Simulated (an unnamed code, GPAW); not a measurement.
## The basis that the transmission of a Ag chain with CO on top of one atom needs

Aim: T(E), conductance and thermopower of a Ag chain with CO on top of one atom, and what cheaper settings cost in accuracy.

Main program and level: GPAW 26.7.0 and the unnamed code; GPAW LCAO, PAW setups; Landauer transmission from Green's functions with principal layers (ASE), zero bias.

## (1) Starting point

The cell holds 15 atoms: 13 Ag, 1 C and 1 O. Cell: a = 9.000 Å, b = 9.000 Å, c = 34.580 Å, α = 90.0°, β = 90.0°, γ = 90.0°. Regions: left lead, 6 atoms (6 Ag); channel, 3 atoms (1 Ag, 1 C and 1 O); right lead, 6 atoms (6 Ag). Vacuum lies along a and b. The structure is stacked along c, and the current runs across the ab planes.

As a file:

```cif
data_structure
_symmetry_space_group_name_H-M 'P 1'
_symmetry_Int_Tables_number 1
_cell_length_a 9.0000
_cell_length_b 9.0000
_cell_length_c 34.5800
_cell_angle_alpha 90.000
_cell_angle_beta 90.000
_cell_angle_gamma 90.000
_cell_volume 2800.98
loop_
_atom_site_label
_atom_site_type_symbol
_atom_site_fract_x
_atom_site_fract_y
_atom_site_fract_z
_atom_site_occupancy
Ag1 Ag 0.50000 0.50000 0.03846 1
Ag2 Ag 0.50000 0.50000 0.11538 1
Ag3 Ag 0.50000 0.50000 0.19231 1
Ag4 Ag 0.50000 0.50000 0.26923 1
Ag5 Ag 0.50000 0.50000 0.34615 1
Ag6 Ag 0.50000 0.50000 0.42308 1
Ag7 Ag 0.50000 0.50000 0.50000 1
C8 C 0.70158 0.50000 0.50000 1
O9 O 0.83047 0.50000 0.50000 1
Ag10 Ag 0.50000 0.50000 0.57692 1
Ag11 Ag 0.50000 0.50000 0.65385 1
Ag12 Ag 0.50000 0.50000 0.73077 1
Ag13 Ag 0.50000 0.50000 0.80769 1
Ag14 Ag 0.50000 0.50000 0.88462 1
Ag15 Ag 0.50000 0.50000 0.96154 1
```

## (2) Plane waves, r2SCAN

A plane-wave run comes first: its basis does not favour the atoms, so it serves as the reference for the orbital bases.

File input.yaml:

```yaml
crystal:
  lattice:
    - [9.0, 0.0, 0.0]
    - [0.0, 9.0, 0.0]
    - [0.0, 0.0, 34.58]
  atoms:
    - { symbol: Ag, position: [0.5, 0.5, 0.0384615385] }
    - { symbol: Ag, position: [0.5, 0.5, 0.1153846154] }
    - { symbol: Ag, position: [0.5, 0.5, 0.1923076923] }
    - { symbol: Ag, position: [0.5, 0.5, 0.2692307692] }
    - { symbol: Ag, position: [0.5, 0.5, 0.3461538462] }
    - { symbol: Ag, position: [0.5, 0.5, 0.4230769231] }
    - { symbol: Ag, position: [0.5, 0.5, 0.5] }
    - { symbol: C, position: [0.701577778, 0.5, 0.5] }
    - { symbol: O, position: [0.830466667, 0.5, 0.5] }
    - { symbol: Ag, position: [0.5, 0.5, 0.5769230769] }
    - { symbol: Ag, position: [0.5, 0.5, 0.6538461538] }
    - { symbol: Ag, position: [0.5, 0.5, 0.7307692308] }
    - { symbol: Ag, position: [0.5, 0.5, 0.8076923077] }
    - { symbol: Ag, position: [0.5, 0.5, 0.8846153846] }
    - { symbol: Ag, position: [0.5, 0.5, 0.9615384615] }
kpoints:
  mp_grid: { grid: [1, 1, 3] }
hamiltonian:
  xc: r2scan
scf:
  occupations: { method: fermi_dirac, width: 0.1 }
output:
  transmission:
    leads: [[0, 1]]
    e_range: [-2, 2]
    de: 0.05
    kmesh: [1, 1]
    reduced_basis: true
  write_potential: true
  write_density: true
  volumetric_format: npy
```

Started as:

```
dft run input.yaml --threads 2 --pin off --max-ram 4096MiB --backend cpu --events-out ev --progress --plain --runs-dir out
```

The log of the run:

```text
Engine: dft, aarch64-unknown-linux-gnu
Pseudopotentials: kind: paw
Pseudopotential: Ag, paw, valence charge 19, recommended cutoff 500 eV (meta_gga), Ag.paw
Pseudopotential: C, paw, valence charge 4, recommended cutoff 500 eV (meta_gga), C.paw
Pseudopotential: O, paw, valence charge 6, recommended cutoff 500 eV (meta_gga), O.paw
Functional definition: r2SCAN
  parameter k0 = 0.174
  parameter k1 = 0.065
  parameter a1 = 4.9479
  exchange = r2scan_x(k0 = k0, k1 = k1, a1 = a1)
  correlation = r2scan_c
Error: memory limit exceeded: the `scf loop` phase needs 4.34 GiB against the run's memory maximum of 4.00 GiB; largest carriers: ion tables 1.74 GiB, eigensolver slots 0.68 GiB, density mixer 0.47 GiB, wavefunctions 0.33 GiB, unmodelled-tail allowance 0.30 GiB; this run sums exchange and correlation above basis.xc_grid: 1 (its plan line states the level, which a resume's fixed deck keeps): xc box scratch, where this [...]
with nothing else changed it takes a maximum of at least 4.34 GiB, with nothing to spare, and 4.78 GiB leaves up to a tenth: --max-ram 4.78GiB where that set the maximum, else more of the term that did, and with no share typed, where 4.78 GiB is over 0.88 of the host's memory or its container's limit, a share of 0.88 or more that holds the maximum too (--max-ram-frac F), where one does; The budget is ten elevenths of [...]
```

Run time: 3.4 s. Hardware: 2 threads of Arm Neoverse V2, shared host; peak memory 0.36 GiB.

The input was rejected at the start.

The program's message: “Error: memory limit exceeded: the `scf loop` phase needs 4.34 GiB against the run's memory maximum of 4.00 GiB; largest carriers: ion tables 1.74 GiB, eigensolver slots 0.68 GiB, density mixer 0.47 Gi …”

## (3) GPAW, dzp

The script solves lead and junction separately, takes H and S in the orbital basis, and joins semi-infinite leads through their self-energies; the dzp basis is the working standard.

This step: GPAW LCAO, PAW setups; Landauer transmission from Green's functions with principal layers (ASE), zero bias (GPAW 26.7.0).

File run.py:

```python
import json
import numpy as np
from ase import Atoms
from ase.transport.calculators import TransportCalculator
from gpaw import GPAW, FermiDirac
from gpaw.lcao.tools import get_lcao_hamiltonian
from scipy.linalg import eigh

# The junction with lead layers at both ends, along the third cell vector
device = Atoms(
    ['Ag', 'Ag', 'Ag', 'Ag', 'Ag', 'Ag', 'Ag', 'C', 'O', 'Ag', 'Ag', 'Ag', 'Ag', 'Ag', 'Ag'],
    positions=[
        [4.50000, 4.50000, 1.33000],
        [4.50000, 4.50000, 3.99000],
        [4.50000, 4.50000, 6.65000],
        [4.50000, 4.50000, 9.31000],
        [4.50000, 4.50000, 11.97000],
        [4.50000, 4.50000, 14.63000],
        [4.50000, 4.50000, 17.29000],
        [6.31420, 4.50000, 17.29000],
        [7.47420, 4.50000, 17.29000],
        [4.50000, 4.50000, 19.95000],
        [4.50000, 4.50000, 22.61000],
        [4.50000, 4.50000, 25.27000],
        [4.50000, 4.50000, 27.93000],
        [4.50000, 4.50000, 30.59000],
        [4.50000, 4.50000, 33.25000]],
    cell=[[9.0, 0.0, 0.0], [0.0, 9.0, 0.0], [0.0, 0.0, 34.58]],
    pbc=True)

# One principal layer of the lead: the first 4 atoms of the device
lead = Atoms(
    ['Ag', 'Ag', 'Ag', 'Ag'],
    positions=[
        [4.50000, 4.50000, 1.33000],
        [4.50000, 4.50000, 3.99000],
        [4.50000, 4.50000, 6.65000],
        [4.50000, 4.50000, 9.31000]],
    cell=[[9.0, 0.0, 0.0], [0.0, 9.0, 0.0], [0.0, 0.0, 10.64]],
    pbc=True)

settings = dict(mode='lcao', basis='dzp', xc='PBE', h=0.18,
                occupations=FermiDirac(0.1), maxiter=250,
                mixer=dict(beta=0.1, nmaxold=8, weight=100.0),
                convergence=dict(density=0.0001))
energies = np.arange(-2, 2 + 1e-9, 0.05)
eta = 0.0001
n1, n2 = 1, 1
# k and -k transmit alike, so half of the mesh across the current serves
mesh = [(i, j) for i in range(n1) for j in range(n2) if (i, j) <= (-i % n1, -j % n2)]
weights = np.array([1 if (i, j) == (-i % n1, -j % n2) else 2 for i, j in mesh]) / (n1 * n2)

# [... helper functions left out ...]
fermi_lead = ground_state(lead, (1, 1, 11), 'lead.txt')
fermi_device = ground_state(device, (1, 1, 3), 'device.txt')
# [... loop over the mesh left out, but for ...]
        # Shift the lead onto the potential of the device's first layer
        shift = ((H[:, 0, 0] - H0[:, 0, 0]) / S0[0, 0]).real.mean()
# [...]
kT = 8.617333e-5 * 300
bias = [0.1, 0.2, 0.5, 1.0, 1.5, 2.0]
# [... integrals and printing left out ...]
```

Started as:

```
OMP_NUM_THREADS=1 OPENBLAS_NUM_THREADS=2 python run.py
```

The log of the run:

```text
basis functions: device 377, principal layer 108
Fermi level: lead -3.7835 eV, device -3.5996 eV; lead shifted by -0.0009 eV
largest coupling past the next layer 3.56e-05 eV, largest misfit of the first layer 0.081 eV
  E-E_F (eV)   T (one spin)  [channel counts left out]
    -2.000    3.8333e-01
    -1.950    3.0236e-01
    -1.900    2.2578e-01
    -1.850    1.5655e-01
    -1.800    9.6939e-02
    -1.750    5.2363e-02
    -1.700    2.6886e-02
    -1.650    1.0331e-02
    -1.600    8.3092e-08
    -1.550    6.0666e-08
    -1.500    6.1354e-08
    -1.450    6.2210e-08
    -1.400    6.3233e-08
    -1.350    6.4460e-08
    -1.300    6.5924e-08
    -1.250    6.7544e-08
[...]
1.650    4.9082e-02
     1.700    3.5729e-02
     1.750    2.3967e-02
     1.800    1.4174e-02
     1.850    6.7230e-03
     1.900    1.9205e-03
     1.950    2.2765e-05
     2.000    1.2193e-03
conductance at 300 K: 0.061445 G0 a cell; thermopower 68.65 uV/K
current from the zero-bias T(E) at 0.1 V: 0.48276 uA
current from the zero-bias T(E) at 0.2 V: 1.0047 uA
current from the zero-bias T(E) at 0.5 V: 3.1046 uA
current from the zero-bias T(E) at 1.0 V: 8.9684 uA
current from the zero-bias T(E) at 1.5 V: 17.7 uA
current from the zero-bias T(E) at 2.0 V: 29.031 uA
```

Numbers from this step:

- conductance: 0.06145 G₀
- largest coupling past the next principal layer: 3.56e-5 eV
- largest misfit of the first principal layer: 0.08139 eV
- shift that aligns the lead: -9.49e-4 eV
- basis functions of the junction: 377
- basis functions of a principal layer: 108
- transmission at the Fermi level (one spin): 0.05994

One spin. The transmission, zone mean by energy, zero at the Fermi level:

```
energy (eV)  transmission, zone mean
     -2.000                    0.383
     -1.800                   0.0969
     -1.600                   8.3e-8
     -1.400                   6.3e-8
     -1.200                   6.8e-8
     -1.050                    0.882
     -1.000                    0.488
     -0.800                    0.372
     -0.600                    0.316
     -0.400                    0.272
     -0.200                    0.193
      0.000                   0.0599
      0.200                   1.7e-4
      0.400                   0.0478
      0.600                    0.121
      0.800                    0.175
      1.000                    0.193
      1.200                    0.174
      1.400                    0.125
      1.600                   0.0636
      1.800                   0.0142
      2.000                  0.00122
```

Not self-consistent under bias; the bias window is split evenly. Table of current through one cell, from the zero-bias transmission by bias:

```
bias (V)  current through one cell, from the zero-bias transmission (μA)
   0.100                                                           0.483
   0.200                                                            1.00
   0.500                                                            3.10
   1.000                                                            8.97
   1.500                                                            17.7
   2.000                                                            29.0
```

The transmission of the three most open eigenchannels by energy, zero at the Fermi level:

```
energy (eV)  channel 1  channel 2  channel 3
      -2.00      0.332     0.0288     0.0222
      -1.85      0.144    0.00660    0.00547
      -1.70     0.0269     5.9e-8    1.7e-11
      -1.60     6.0e-8     2.3e-8    1.7e-11
      -1.45     6.2e-8    1.6e-11          0
      -1.30     6.6e-8    1.3e-11          0
      -1.15     6.2e-8    5.0e-11    1.0e-12
      -1.05      0.882     9.6e-6    2.1e-10
      -0.90      0.397     3.2e-8    8.4e-12
      -0.75      0.358     4.5e-8    1.5e-11
      -0.60      0.316     5.0e-8    1.7e-11
      -0.50      0.294     5.1e-8    1.7e-11
      -0.35      0.259     5.3e-8    1.7e-11
      -0.20      0.193     5.4e-8    1.7e-11
      -0.05     0.0926     5.5e-8    1.7e-11
       0.00     0.0599     5.5e-8    1.7e-11
       0.05     0.0327     5.5e-8    1.7e-11
       0.20     1.7e-4     7.3e-8    1.7e-11
       0.35     0.0306     5.9e-8    1.7e-11
       0.50     0.0852     5.9e-8    1.7e-11
       0.60      0.121     5.9e-8    1.7e-11
       0.75      0.164     5.9e-8    1.7e-11
       0.90      0.189     6.0e-8    1.6e-11
       1.05      0.192     6.0e-8    1.6e-11
       1.15      0.182     6.0e-8    1.6e-11
       1.30      0.153     6.0e-8    1.6e-11
       1.45      0.110     6.1e-8    1.6e-11
       1.60     0.0636     6.1e-8    1.6e-11
       1.70     0.0357     6.1e-8    1.6e-11
       1.85    0.00672     6.0e-8    1.6e-11
       2.00    0.00122     6.0e-8    1.6e-11
```

Couplings past the next layer reach 3.6e-5 eV, small enough to drop; the matrix elements of the cell's first layer differ from the bulk lead's by up to 0.081 eV. That layer keeps its own values in the calculation, and only beyond it is the lead taken as perfect. The Fermi levels of lead and junction count from different zeros of potential, one for each periodic cell; with both set to zero, the small remaining shift is what aligns them. By hand: G = 0.06145 × 77.48 μS = 4.76 μS, a resistance of 210 kΩ; at 0.1 V a linear junction would pass 0.476 μA, and the integral over the bias window gives 0.483 μA.

## (4) GPAW, szp: basis = "szp(dzp)"

The second zeta is dropped, the polarisation orbitals stay.

run.py: that of step 3 with these lines changed.

```diff
@@ -41,3 +41,3 @@
 
-settings = dict(mode='lcao', basis='dzp', xc='PBE', h=0.18,
+settings = dict(mode='lcao', basis='szp(dzp)', xc='PBE', h=0.18,
                 occupations=FermiDirac(0.1), maxiter=250,
```

The log of the run:

```text
basis functions: device 213, principal layer 60
Fermi level: lead -3.7324 eV, device -3.6032 eV; lead shifted by -0.0020 eV
largest coupling past the next layer 3.56e-05 eV, largest misfit of the first layer 0.111 eV
  E-E_F (eV)   T (one spin)  [channel counts left out]
    -2.000    4.5135e-01
    -1.950    3.7538e-01
    -1.900    3.0010e-01
    -1.850    2.2737e-01
    -1.800    1.5897e-01
    -1.750    9.0135e-02
    -1.700    5.3971e-02
    -1.650    2.7702e-02
    -1.600    5.7966e-03
    -1.550    1.4343e-07
    -1.500    1.4411e-07
    -1.450    1.4538e-07
    -1.400    1.4701e-07
    -1.350    1.4905e-07
    -1.300    1.5166e-07
    -1.250    1.5507e-07
[...]
1.650    3.5460e-02
     1.700    5.1047e-02
     1.750    6.9277e-02
     1.800    8.9845e-02
     1.850    1.1255e-01
     1.900    1.3702e-01
     1.950    1.6291e-01
     2.000    1.8989e-01
conductance at 300 K: 0.079125 G0 a cell; thermopower 51.78 uV/K
current from the zero-bias T(E) at 0.1 V: 0.61727 uA
current from the zero-bias T(E) at 0.2 V: 1.2589 uA
current from the zero-bias T(E) at 0.5 V: 3.5014 uA
current from the zero-bias T(E) at 1.0 V: 8.4836 uA
current from the zero-bias T(E) at 1.5 V: 14.778 uA
current from the zero-bias T(E) at 2.0 V: 21.545 uA
```

Numbers from this step:

- conductance: 0.07913 G₀
- largest misfit of the first principal layer: 0.1107 eV
- shift that aligns the lead: -0.002031 eV
- basis functions of the junction: 213
- basis functions of a principal layer: 60
- transmission at the Fermi level (one spin): 0.07826

One spin. The transmission, zone mean by energy, zero at the Fermi level:

energy (eV), transmission, zone mean and a bar:
```
    -2.00      0.451 ##############################
    -1.90      0.300 ####################
    -1.80      0.159 ###########
    -1.70      0.054 ####
    -1.55      0.000 
    -1.45      0.000 
    -1.35      0.000 
    -1.25      0.000 
    -1.15      0.000 
    -1.05      0.383 #########################
    -0.90      0.304 ####################
    -0.80      0.308 ####################
    -0.70      0.301 ####################
    -0.60      0.286 ###################
    -0.50      0.271 ##################
    -0.40      0.257 #################
    -0.25      0.219 ###############
    -0.15      0.171 ###########
    -0.05      0.109 #######
     0.00      0.078 #####
     0.05      0.051 ###
     0.15      0.014 #
     0.25      0.000 
     0.40      0.009 #
     0.50      0.022 #
     0.60      0.035 ##
     0.70      0.043 ###
     0.80      0.047 ###
     0.90      0.044 ###
     1.05      0.031 ##
     1.15      0.019 #
     1.25      0.008 #
     1.35      0.001 
     1.45      0.002 
     1.55      0.013 #
     1.70      0.051 ###
     1.80      0.090 ######
     1.90      0.137 #########
     2.00      0.190 #############
```

Not self-consistent under bias; the bias window is split evenly. Table of current through one cell, from the zero-bias transmission by bias:

```
bias (V)  current through one cell, from the zero-bias transmission (μA)
   0.100                                                           0.617
   0.200                                                            1.26
   0.500                                                            3.50
   1.000                                                            8.48
   1.500                                                            14.8
   2.000                                                            21.5
```

Table of transmission of the three most open eigenchannels by energy, zero at the Fermi level:

```
energy (eV)  channel 1  channel 2  channel 3
     -2.000      0.365     0.0464     0.0396
     -1.800      0.144    0.00780    0.00724
     -1.600    0.00580     1.4e-7          0
     -1.400     1.5e-7          0          0
     -1.200     1.6e-7          0          0
     -1.000      0.325     6.2e-8          0
     -0.800      0.308     1.3e-7          0
     -0.600      0.286     1.3e-7          0
     -0.400      0.257     1.4e-7          0
     -0.200      0.197     1.4e-7          0
      0.000     0.0783     1.5e-7          0
      0.200    0.00431     1.5e-7          0
      0.400    0.00928     1.5e-7          0
      0.600     0.0347     1.5e-7          0
      0.800     0.0467     1.6e-7          0
      1.000     0.0365     1.6e-7          0
      1.200     0.0131     1.6e-7          0
      1.400     2.9e-5     1.6e-7          0
      1.600     0.0227     1.6e-7          0
      1.800     0.0898     1.6e-7          0
      2.000      0.190     1.6e-7          0
```

The conductance, 0.0791 G₀, lies 29 % above that of the dzp run.

## (5) GPAW, sz: basis = "sz(dzp)"

The minimal basis is the cheapest rung: no second zeta and no polarisation.

run.py: that of step 4 with these lines changed.

```diff
@@ -41,3 +41,3 @@
 
-settings = dict(mode='lcao', basis='szp(dzp)', xc='PBE', h=0.18,
+settings = dict(mode='lcao', basis='sz(dzp)', xc='PBE', h=0.18,
                 occupations=FermiDirac(0.1), maxiter=250,
```

The log of the run:

```text
basis functions: device 164, principal layer 48
Fermi level: lead -3.7323 eV, device -3.6306 eV; lead shifted by -0.0009 eV
largest coupling past the next layer 3.59e-05 eV, largest misfit of the first layer 0.060 eV
  E-E_F (eV)   T (one spin)  [channel counts left out]
    -2.000    6.3426e-01
    -1.950    5.5651e-01
    -1.900    4.8266e-01
[...]
1.950    4.6113e-01
     2.000    4.8514e-01
conductance at 300 K: 0.071907 G0 a cell; thermopower 48.08 uV/K
current from the zero-bias T(E) at 0.1 V: 0.56129 uA
current from the zero-bias T(E) at 0.2 V: 1.1466 uA
current from the zero-bias T(E) at 0.5 V: 3.207 uA
current from the zero-bias T(E) at 1.0 V: 7.7086 uA
current from the zero-bias T(E) at 1.5 V: 13.196 uA
current from the zero-bias T(E) at 2.0 V: 19.739 uA
```

Numbers from this step:

- conductance: 0.07191 G₀
- thermopower: 48.08 μV/K
- largest coupling past the next principal layer: 3.59e-5 eV
- largest misfit of the first principal layer: 0.05992 eV
- shift that aligns the lead: -9.48e-4 eV
- basis functions of the junction: 164
- basis functions of a principal layer: 48
- transmission at the Fermi level (one spin): 0.07085

The conductance, 0.0719 G₀, lies 17 % above that of the dzp run.

## (6) revPBE in the dzp basis: xc = "revPBE"

Back in the dzp basis, the functional changes from PBE to revPBE, to set the spread between functionals beside that between bases.

run.py: that of step 5 with these lines changed.

```diff
@@ -41,3 +41,3 @@
 
-settings = dict(mode='lcao', basis='sz(dzp)', xc='PBE', h=0.18,
+settings = dict(mode='lcao', basis='dzp', xc='revPBE', h=0.18,
                 occupations=FermiDirac(0.1), maxiter=250,
```

The log of the run:

```text
basis functions: device 377, principal layer 108
Fermi level: lead -3.6270 eV, device -3.4453 eV; lead shifted by -0.0022 eV
largest coupling past the next layer 3.58e-05 eV, largest misfit of the first layer 0.085 eV
  E-E_F (eV)   T (one spin)  [channel counts left out]
    -2.000    2.9866e-01
    -1.950    2.2004e-01
    -1.900    1.4916e-01
[...]
1.950    2.0604e-04
     2.000    2.9218e-03
conductance at 300 K: 0.057429 G0 a cell; thermopower 69.18 uV/K
current from the zero-bias T(E) at 0.1 V: 0.45149 uA
current from the zero-bias T(E) at 0.2 V: 0.94121 uA
current from the zero-bias T(E) at 0.5 V: 2.9328 uA
current from the zero-bias T(E) at 1.0 V: 8.5711 uA
current from the zero-bias T(E) at 1.5 V: 17.004 uA
current from the zero-bias T(E) at 2.0 V: 27.841 uA
```

Numbers from this step:

- conductance: 0.05743 G₀
- largest coupling past the next principal layer: 3.58e-5 eV
- largest misfit of the first principal layer: 0.08498 eV
- shift that aligns the lead: -0.002203 eV
- basis functions of the junction: 377
- basis functions of a principal layer: 108
- transmission at the Fermi level (one spin): 0.05592

The conductance, 0.0574 G₀, lies 6.5 % below that of the dzp run.

(Continued in part 2 of 2.)

[Logs are printed without paths, hosts, clocks, repeated set-up lines and the standing remarks that a program may print on its own settings, such as how far it seeks lower states.]

[Hosts, paths, dates, database ids (printed as entryN), source tags and the programs' standing remarks are cut or masked in the printed files.]
